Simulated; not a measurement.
Records of electronic-structure calculations.

```
! title: Lattice dynamics of InSe monolayer
! method: DFT PBEsol, scalar-relativistic, plane waves, PAW; PAW set soft_1
! program: unnamed code
! settings of one run: cutoff 420 eV, 9×9×1 k-mesh, 3×3×1 q-mesh, fixed occupations, PAW set soft 1
! cost: 4 runs, 50 min in all on 4 threads of Arm Neoverse V1, shared host (the runs of this entry)
! notes: Values taken over the cell’s volume include its vacuum. The program’s warnings: phonon interpolation lacks quadrupole term, symmetry narrowed by fft grid and vibrations at or below zero. In a sheet or slab the interpolated bending branch near Γ is rough, since the rotational sum rule isn’t imposed. The PAW files were made for PBE and serve the other functionals too. The starting cell was built on a prototype and not taken from a measurement. These are harmonic frequencies at zero temperature: anharmonic shifts, linewidths and thermal expansion are left out.
! space group after relaxation (within 0.01 Å): P-6m2
! area per atom: 3.46 Å²
! gap on the k-mesh: 1.65 eV
! highest optical mode at the zone centre (no LO-TO term): 226 cm⁻¹
! lowest optical zone-centre mode: 36.3 cm⁻¹
! largest Born charge (third of the trace): 1.64 e
! lowest mode on the q mesh (acoustic modes at Γ apart): 36.3 cm⁻¹
! highest frequency on the path or at a solved wavevector: 226 cm⁻¹
! imaginary modes on the 3×3×1 q mesh: none
CELL_PARAMETERS angstrom
3.99609 0.00000 0.00000
-1.99804 3.46071 0.00000
0.00000 0.00000 34.09996
ATOMIC_POSITIONS crystal
In 0.33333 0.66667 0.36325
In 0.33333 0.66667 0.28192
Se 0.66667 0.33333 0.40087
Se 0.66667 0.33333 0.24429
```

[Logs are printed without paths, hosts, clocks, repeated set-up lines and the standing remarks that a program may print on its own settings, such as how far it seeks lower states.]

[Hosts, paths, dates, database ids (printed as entryN), source tags and the programs' standing remarks are cut or masked in the printed files.]
